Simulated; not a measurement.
## Ge3H (hydrogen-terminated (001) film, symmetric dihydride, 12 layers): band gap by G0W0 on PBEsol

How far does one-shot GW move the PBEsol gap of Ge3H (hydrogen-terminated (001) film, symmetric dihydride, 12 layers)?

Calculated with an electronic-structure code; PBEsol, then G0W0 on it, plane waves, PAW.

**1. Starting point**

The cell holds 16 atoms: 12 Ge and 4 H. Cell: a = 4.001 Å, b = 4.001 Å, c = 57.900 Å, α = 90.0°, β = 90.0°, γ = 90.0°. It derives from Ge. Vacuum lies along c.

The structure was relaxed with PBEsol (ions only). The runs that relaxed it are not among those shown. The Coulomb interaction is cut off across the vacuum.

**2. Bands along the symmetry lines**

The cheap functional maps the bands first; the places of the edges decide which points the dearer methods must see.

This step: DFT, PBEsol, plane waves, PAW; PAW set soft_1.

input.yaml reads:

```yaml
crystal:
  lattice:
    - [4.000810168, 0.0, 0.0]
    - [0.0, 4.000810168, 0.0]
    - [0.0, 0.0, 57.9]
  atoms:
    - { symbol: Ge, position: [0.0, 0.0, 0.366173649] }
    - { symbol: Ge, position: [1.0, 0.5, 0.3900647098] }
    - { symbol: Ge, position: [0.5, 0.5, 0.4144551672] }
    - { symbol: Ge, position: [0.5, 1.0, 0.4388543151] }
    - { symbol: Ge, position: [0.0, 0.0, 0.4633043648] }
    - { symbol: Ge, position: [1.0, 0.5, 0.4877660113] }
    - { symbol: Ge, position: [0.5, 0.5, 0.5122339887] }
    - { symbol: Ge, position: [0.5, 1.0, 0.5366956352] }
    - { symbol: Ge, position: [0.0, 0.0, 0.5611456849] }
    - { symbol: Ge, position: [1.0, 0.5, 0.5855448328] }
    - { symbol: Ge, position: [0.5, 0.5, 0.6099352902] }
    - { symbol: Ge, position: [0.5, 1.0, 0.633826351] }
    - { symbol: H, position: [0.3048298095, 1.0, 0.3500164872] }
    - { symbol: H, position: [0.6951701905, 1.0, 0.3500164872] }
    - { symbol: H, position: [0.1951701905, 1.0, 0.6499835128] }
    - { symbol: H, position: [0.8048298095, 0.0, 0.6499835128] }
  periodic: [true, true, false]
kpoints:
  mp_grid: { grid: [6, 6, 1] }
  band_path:
    path: [[0, 0, 0], [0.5, 0, 0], [0.5, 0.5, 0], [0, 0.5, 0], [0, 0, 0]]
    npoints: 10
hamiltonian:
  xc: pbesol
  pseudopotentials: { kind: paw, paw: { folder: soft_1 }, xc_functional: pbe }
scf:
  occupations: { method: fermi_dirac, width: 0.02 }
  n_extra_bands: 9
output:
  eigenvalues: true
  write_density: true
  write_potential: true
  elf: true
  volumetric_format: npy
```

On the command line:

```bash
> dft run input.yaml --threads 3 --pin off --max-ram 92160MiB --backend cuda --events-out ev --progress --plain --runs-dir out --devices 1 --max-vram 13GiB
```

Numbers of over 12 decimals in the logs are rounded to 6 here.

Log:

```text
scf.n_extra_bands = 9 over 86 filled bands (N_el = 172.0): the run solves 95 bands
GPUs: using 1 of 1 available (devices: 1).
Engine: dft, x86_64-unknown-linux-gnu
Pseudopotentials: kind: paw
Pseudopotential: Ge, paw, valence charge 14, recommended cutoff 420 eV (normal), soft_1/Ge.paw
Pseudopotential: H, paw, valence charge 1, recommended cutoff 420 eV (normal), soft_1/H.paw
Functional definition: PBEsol
  exchange = pbesol_x
  correlation = pbesol_c
device memory: the entry about to start is reckoned to put 8.1 GiB on a device that reports 63.8 GiB free (of which the cap on the GPU budget leaves the run 13.0 GiB)
GPU FFT provider: cuFFT
GPU libraries: cuBLAS 13.8.2, cuFFT 12.4.0, cuSOLVER 12.3.4
Crystal: 16 atoms, lattice volume = 926.775 Å³
Basis set: ecut = 420 eV, 18137 PW (Γ)
Bands: 95, of which v1, the nominal top of the filled ones, is band 86 counted from 1 (85 counted from 0)
Symmetry: 8 space group operations
Space group: Pmma (ITA 51), of the structure as read, at distance tolerance 9.7e-5 Å
k-points: 16 of 36
Non-local potential: Ge, projectors of the file, l = 0: 2, l = 1: 2, l = 2: 3, l = 3: 1
Non-local potential: H, projectors of the file, l = 0: 2, l = 1: 1
PAW form: soft (Blöchl's): semilocal exchange-correlation on the pseudo side does not see the compensation charge
PAW frozen core: Ge, regenerated for the run's functional, and the local potential with it (the file was generated under x = pbe(κ = 0.804, μ = 0.219515), c = pbe(β = 0.066725))
PAW one-centre angular grid: Ge, 590 points (default); XC on 64 Gauss nodes
PAW one-centre angular grid: H, 110 points (default); XC on 64 Gauss nodes
Initial density: superposition of atomic densities (neutral atoms: chi_scale 0, normalization atom)
Initial wavefunctions: pseudopotential atomic-orbital guess
GPU buffer pool allocated for 291600 grid points (all kernels)
GPU transforms: local potential and band sums: pruned to the plane-wave sphere, on 27×27×400
Functional: x = pbesol(κ = 0.804, μ = 0.123457), c = pbesol(β = 0.046)
iter 1 solved again at ethr=3.06e-3 eV; its pass at ethr=3.10e-3 eV (dr2=5.27e0 eV) is discarded
SCF iter   1: F=—  HF=-51104.547296 eV  |F-HF|=—  |Δ(HF+E_count)|=         —  Δρ=2.59e-2  dr2=5.23e0  ethr=3.06e-3  ⟨swp⟩=1.0  Hψ=8657  notcnv=0
preconditioner: auto → Resta (q_TF=auto, 2.061 Å⁻¹)  ε∞=1.6  [insulator: Δε(μ)=0.620 eV  Ē_g=20.998 eV  σ=0.020 eV  W_gap=1.00  n_scr=136 (ndim 8)  ℏωp=16.0 eV  f_vac=0.659  D(μ)=0.00/eV (n_scr^D=0)  ε∞_Penn≈1.6  vacuum switching on, ρ_ref=3.2e-2 e/Å³]
SCF iter   2: F=—  HF=-51103.552250 eV  |F-HF|=—  |Δ(HF+E_count)|=   9.95e-1  Δρ=1.20e-2  dr2=1.57e0  ethr=3.04e-3  ⟨swp⟩=3.2  Hψ=2188  notcnv=0  defer=2
SCF iter   3: F=—  HF=-51104.997494 eV  |F-HF|=—  |Δ(HF+E_count)|=    1.45e0  Δρ=8.73e-3  dr2=2.79e1  ethr=9.15e-4  ⟨swp⟩=4.6  Hψ=2668  notcnv=0  defer=33  recentre
SCF iter   4: F=—  HF=-51103.298131 eV  |F-HF|=—  |Δ(HF+E_count)|=    1.70e0  Δρ=2.22e-3  dr2=4.06e-1  ethr=9.15e-4  ⟨swp⟩=4.2  Hψ=2336  notcnv=0  defer=42
SCF iter   5: F=—  HF=-51103.261489 eV  |F-HF|=—  |Δ(HF+E_count)|=   3.66e-2  Δρ=1.37e-3  dr2=3.53e-2  ethr=2.36e-4  ⟨swp⟩=3.4  Hψ=2369  notcnv=0  defer=39
SCF iter   6: F=—  HF=-51103.260773 eV  |F-HF|=—  |Δ(HF+E_count)|=   7.16e-4  Δρ=5.11e-4  dr2=2.67e-3  ethr=2.06e-5  ⟨swp⟩=3.0  Hψ=2092  notcnv=0  defer=39
SCF iter   7: F=—  HF=-51103.261100 eV  |F-HF|=—  |Δ(HF+E_count)|=   3.26e-4  Δρ=1.25e-4  dr2=1.09e-3  ethr=1.55e-6  ⟨swp⟩=2.8  Hψ=1996  notcnv=0  defer=39
SCF iter   8: F=—  HF=-51103.260947 eV  |F-HF|=—  |Δ(HF+E_count)|=   1.52e-4  Δρ=4.05e-5  dr2=8.25e-5  ethr=6.36e-7  ⟨swp⟩=2.1  Hψ=1750  notcnv=0  defer=39
SCF iter   9: F=—  HF=-51103.261207 eV  |F-HF|=—  |Δ(HF+E_count)|=   2.60e-4  Δρ=1.28e-5  dr2=3.65e-6  ethr=4.80e-8  ⟨swp⟩=2.3  Hψ=1946  notcnv=0  defer=39
SCF iter  10: F=—  HF=-51103.261207 eV  |F-HF|=—  |Δ(HF+E_count)|=   2.64e-7  Δρ=3.98e-6  dr2=1.41e-6  ethr=2.12e-9  ⟨swp⟩=3.6  Hψ=3214  notcnv=0  defer=39
SCF iter  11: F=-51103.261207 eV  HF=-51103.261207 eV  |F-HF|=5.13e-8  |Δ(HF+E_count)|=   9.68e-8  Δρ=1.27e-6  dr2=6.69e-8  ethr=5.81e-11  ⟨swp⟩=11.9  Hψ=5662  notcnv=0
SCF 1 converged in 11 iterations: F = -51103.261207 eV  dr2 = 6.69e-8
  greatest PAW one-centre occupation: 0.998 electrons in one spin orbital (limit 2), on the Ge atom at site 11 (counted from 0), in its partial waves of l = 2
device memory: the entry about to start is reckoned to put 6.2 GiB on a device that reports 53.6 GiB free (of which the cap on the GPU budget leaves the run 12.9 GiB)
NSCF: frozen V_eff on 41 k-points
WARN: The output density's exchange-correlation potential varies sharply where the density is thin. Do not read a vacuum level from v_tot or v_xc, or from such a field of the output density. On a cell that repeats whose density bears no net charge and no dipole along the vacuum's axis use v_es (v_loc + v_h of the components); under efield.dipole_correction with no amplitude use v_es + v_field, which holds any externa [...]
SCF converged after 11 iterations
Free energy (F): -51103.261207 eV
Harris-Foulkes:  -51103.261207 eV  (|F-HF|=5.13e-8)
Internal energy: -51103.261207 eV  (E = F + TS)
E sigma→0 (E₀):  -51103.261207 eV
Fermi energy:    -4.053675 eV
--- Per-component energies (eV) ---
  E_band       = -3961.975359
  E_kinetic    = 1167.938400
  E_local      = -1480809.174660  (includes V_loc(G=0)·N_el)
  E_nonlocal   = 2639.415541
  E_hartree    = 738688.563165
  E_xc         = -886.929819
  E_vxc        = -826.011714  (∫ρ·V_xc dr)
  E_paw        = -23675.491068  (= ΣΔE_a)
  E_vpaw       = -3511.074822  (= ΣTr[D̂ρ^β])
  E_aug_tail   = -0.003472  (compensation charges beyond the density's cutoff)
  E_ewald      = 711761.405452
  E_core_change = 11.015253  (= ΣΔE_core)
  E_smearing   = -0.000000  (= −TS)
  E_closure    = -0.000000  (closes the sum)
  Σ components = -51103.261207   (vs F -51103.261207, Δ=0.00e0)
--- Band table (eV; the first three rows and the last of 16) ---
  k-point 0: bands = [... 82 lower, -5.0353, -5.0304, -4.3969, -4.3893, -3.7268, -3.5270, -3.5169, -3.2358, ... 5 higher]
  k-point 1: bands = [... 82 lower, -5.3131, -5.0458, -4.9337, -4.5030, -3.1672, -3.0435, -2.9602, -2.7677, ... 5 higher]
  k-point 2: bands = [... 82 lower, -5.6948, -5.5713, -5.1888, -4.9129, -3.4509, -3.4241, -2.7413, -2.7330, ... 5 higher]
  k-point 15: bands = [... 82 lower, -7.2901, -7.2901, -7.2879, -7.2879, -3.1493, -3.1493, -3.0764, -3.0764, ... 5 higher]
  ° read free of the cell's end (the report's vacuum.weakly_bound_levels)
```

It took 19 s on 1 × NVIDIA H100 80GB HBM3 (shared by 6 runs) with 3 threads of AMD EPYC 7R13 (Zen 3), shared host; peak memory 1.5 GiB; 18 s of CPU time.

Reading the cycles: dr2 is the Hartree energy of the density residual (eV), the measure of convergence; HF is the Harris–Foulkes estimate of the energy, which meets the free energy F at convergence.

This step gave:

```yaml
filled_bands: 86
gap: 0.6625 eV
valence_top_at: Γ
conduction_bottom_at: Γ
least_direct_gap: 0.6625 eV
cell_height: 57.9 Å
thickness_between_outer_atoms: 17.37 Å
ionisation_potential_top_face: 4.389 eV
electron_affinity_top_face: 3.727 eV
```

The gap is direct, at Γ.

The electronic bands at the labelled points (eV, zero at the top of the highest nominally filled band):

| point | band 83 | band 84 | band 85 | band 86 | band 87 | band 88 | band 89 | band 90 |
| --- | --- | --- | --- | --- | --- | --- | --- | --- |
| Γ | -0.65 | -0.64 | -0.01 | 0.00 | 0.66 | 0.86 | 0.87 | 1.15 |
| halfway | -1.06 | -0.85 | -0.66 | -0.26 | 1.10 | 1.36 | 1.42 | 1.66 |
| X | -1.17 | -1.17 | -1.10 | -1.10 | 0.78 | 0.78 | 1.64 | 1.64 |
| halfway | -2.23 | -2.23 | -2.04 | -2.04 | 1.78 | 1.78 | 1.91 | 1.91 |
| S | -2.90 | -2.90 | -2.90 | -2.90 | 1.24 | 1.24 | 1.31 | 1.31 |
| halfway | -2.27 | -2.24 | -2.08 | -2.07 | 1.79 | 1.87 | 1.88 | 2.06 |
| Y | -1.21 | -1.18 | -1.16 | -1.15 | 0.71 | 0.78 | 1.46 | 1.70 |
| halfway | -1.06 | -1.05 | -0.70 | -0.28 | 1.17 | 1.20 | 1.45 | 1.67 |
| Γ | -0.65 | -0.64 | -0.01 | 0.00 | 0.66 | 0.86 | 0.87 | 1.15 |

Electrostatic potential energy in the ca plane at fractional y = 0.000, with atoms of Ge and H within 0.2 Å of it. With pseudopotentials it is smooth inside the atoms' cores, unlike the true potential.

Values in eV, 6 rows by 16 columns, each cell a mean:
```
  0   0   0   0   0   0   0  -7 -25 -17  -2  -1  -2 -15 -25  -9
  0   0   0   0   0   0   0 -16 -14  -5  -1  -2 -13 -14 -10  -3
  0   0   0   0   0   0   0  -7  -3  -1  -1  -4 -24 -23  -3  -1
  0   0   0   0   0   0   0 -12  -5  -2  -1  -3 -23 -22  -4  -1
  0   0   0   0   0   0   0 -13 -18  -9  -1  -2  -8 -12 -16  -4
  0   0   0   0   0   0   0  -7 -24 -19  -2  -1  -2 -17 -24 -11
```
Columns run along c (16.0 Å, from fractional 0.22 to 0.50 of the cell; values clipped at the 3rd and 97th percentile), rows up along a (4.0 Å). Atoms in or near the plane, at fractional coordinates: Ge at (0.37, 0.00), Ge at (0.44, 0.50), Ge at (0.46, 0.00), H at (0.35, 0.30), H at (0.35, 0.70).

ELF in the ca plane at fractional y = 0.000, with atoms of Ge and H within 0.2 Å of it. It is the smooth field of the valence electrons, not physical close to the nuclei.

Values in units of 1e-1, 6 rows by 16 columns, each cell a mean:
```
0.0 0.0 0.0 0.0 0.0 0.1 2.2 6.8 3.4 4.0 1.6 0.3 2.6 5.2 2.8 3.8
0.0 0.0 0.0 0.0 0.0 0.2 5.1 9.9 7.5 3.0 0.6 1.6 4.1 6.4 5.0 2.0
0.0 0.0 0.0 0.0 0.0 0.0 1.5 6.0 4.0 0.5 0.3 3.1 3.3 3.5 3.5 0.4
0.0 0.0 0.0 0.0 0.0 0.1 2.6 8.0 5.8 1.0 0.3 2.8 3.4 4.1 4.1 0.6
0.0 0.0 0.0 0.0 0.0 0.2 4.9 9.6 6.6 3.7 0.8 1.1 4.0 6.7 4.7 2.7
0.0 0.0 0.0 0.0 0.0 0.1 1.3 5.2 3.0 3.8 1.8 0.2 2.0 4.5 2.7 4.0
```
Columns run along c (16.0 Å, from fractional 0.22 to 0.50 of the cell), rows up along a (4.0 Å). Atoms in or near the plane, at fractional coordinates: Ge at (0.37, 0.00), Ge at (0.44, 0.50), Ge at (0.46, 0.00), H at (0.35, 0.30), H at (0.35, 0.70).

[end of part 1 of 2]

[Paths, hosts, dates, memory and timing lines, banners, echoed tables and standing remarks are left out of the program output.]

[Logs are printed without paths, hosts, clocks, repeated set-up lines and the standing remarks that a program may print on its own settings, such as how far it seeks lower states.]

[Runs of the session that timed out or met a known fault of the program may be left out.]

[Cells called generated may have been cut or substituted from an entry of the Crystallography Open Database or the Materials Project.]

[Hosts, paths, dates, database ids (printed as entryN), source tags and the programs' standing remarks are cut or masked in the printed files.]
